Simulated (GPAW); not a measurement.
Entries from a set of simulations; values are calculated unless marked as measured.

```json
{"subject": "Quasiparticle gap of ZnBr2 (1T monolayer) in GPAW", "lattice_ang": [[3.6599, 0.0, 0.0], [-1.8299, 3.1695, 0.0], [0.0, 0.0, 13.8]], "atoms": [["Zn", 0.0, 0.0, 0.5], ["Br", 0.3333, 0.6667, 0.6056], ["Br", 0.6667, 0.3333, 0.3944]], "method": "DFT, LDA, plane waves, PAW (and 1 further level or step)", "program": "GPAW 26.7.0", "settings_of_one_run": "cutoff 700 eV, GPAW PAW setups 1.2.1 data release, 9×9×1 k-mesh", "cost": "4 runs, 9.9 min in all on 8 MPI ranks of Intel Xeon Platinum 8375C at 2.90GHz (Ice Lake), shared host (the runs of this entry)", "notes": "Values taken over the cell’s volume include its vacuum. The start is a generated structure, not a measured one. Limits: no spin-orbit coupling. Bands and cutoff are finite, so the gap is not at the basis limit. The miss can reach some tenths of an eV and take either sign; the mesh is an error of its own.", "results": {"lda_gap": "3.46 eV, indirect", "g0w0_gap_on_the_mesh": "6.17 eV", "gw_settings": "9×9×1 mesh, 120 bands, screening to 48 eV, full frequency, Hilbert transform", "known_limits": "not at the basis limit; no spin-orbit coupling"}}
```

[Paths, hosts, dates, memory and timing lines, banners, echoed tables and standing remarks are left out of the program output.]

[Logs are printed without paths, hosts, clocks, repeated set-up lines and the standing remarks that a program may print on its own settings, such as how far it seeks lower states.]

[Runs of the session that timed out or met a known fault of the program may be left out.]

[Hosts, paths, dates, database ids (printed as entryN), source tags and the programs' standing remarks are cut or masked in the printed files.]
